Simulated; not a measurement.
## 1T-IrO2 monolayer in a perpendicular field

Aim: how the 1T-IrO2 monolayer screens a field along its normal, and what the field does to its bands. A positive field points along +c.

Main program and level: unnamed code; plane-wave DFT, PBE-D3(BJ), built-in PAW.

## Step 1: The starting structure

The cell holds 3 atoms: 2 O and 1 Ir. Cell: a = 2.810 Å, b = 2.810 Å, c = 35.361 Å, α = 90.0°, β = 90.0°, γ = 120.0°. Vacuum lies along c.

## Step 2: Relaxation

The starting cell is a guess, so the in-plane lattice and the atoms are relaxed first, with the slab cut off from its images along the normal.

Contents of input.yaml:

```yaml
crystal:
  lattice:
    - [2.809607, 0.0, 0.0]
    - [-1.4048035, 2.4331910367, 0.0]
    - [0.0, 0.0, 35.3608367219]
  atoms:
    - { symbol: O, position: [0.6666666667, 0.3333333333, 0.4694459051] }
    - { symbol: Ir, position: [0.0, 0.0, 0.5], spin: 1.0 }
    - { symbol: O, position: [0.3333333333, 0.6666666667, 0.5305540949] }
  periodic: [true, true, false]
magnetization:
  spin_polarized: true
kpoints:
  mp_grid: { grid: [12, 12, 1] }
hamiltonian:
  xc: pbe
  dispersion: d3bj
scf:
  occupations: { method: fermi_dirac, width: 0.05 }
  convergence: { dr2_threshold: 1.0e-09 }
relax:
  f_tol: 0.004
  max_steps: 90
  cell: {}
output:
  write_potential: true
  write_density: true
  volumetric_format: npy
```

The run is started by

```console
$ dft run input.yaml --threads 2 --pin off --max-ram 3072MiB --backend cpu --events-out ev --progress --plain --runs-dir out
```

The runs that follow: single point, field 0; single point, field 0.1 V/Å; single point, field -0.1 V/Å; response, atoms held. Settings of the main run: cutoff 420 eV, 18×18×1 k-mesh, smearing width 0.02585 eV, 1 layers, stack 1T-IrO2 monolayer.

Q: Predict the equivalent conductor thickness, atoms held.

The induced dipole equals that of a perfect conductor 2.93 Å thick, while the outer atoms lie 1.80 Å apart. There is no gap over 0.03 eV, with or without the field. The first relaxation ran with spin and lost its moment, and the later runs have none; other magnetic states were not tried.

- gap without field: none
- work function, upper face: 6.32 eV
- equivalent conductor thickness, atoms held: 2.93 Å

Spin-orbit coupling is left out, which matters for the bands of elements this heavy.

Measured cost of this study's runs, whether or not they are used above (IrO2, 3 atoms, cutoff 420 eV), all on 2 threads of Arm Neoverse V1, shared host:

| run | level | k-mesh | runs | wall time |
| --- | --- | --- | --- | --- |
| cell relaxation | PBE-D3(BJ), spin-polarised | 12×12×1 | 1 | 81 s |
| SCF, bands and DOS | PBE-D3(BJ) | 18×18×1 | 1 | 9.5 s |
| SCF and bands | PBE-D3(BJ) | 18×18×1 | 2 | 10 s each |

[Logs are printed without paths, hosts, clocks, repeated set-up lines and the standing remarks that a program may print on its own settings, such as how far it seeks lower states.]

[Hosts, paths, dates, database ids (printed as entryN), source tags and the programs' standing remarks are cut or masked in the printed files.]

[Maps of the electrostatic potential energy from the program leave out the sawtooth potential of an applied field or a dipole correction, so their vacuum need not be flat; planar profiles and work functions include it.]
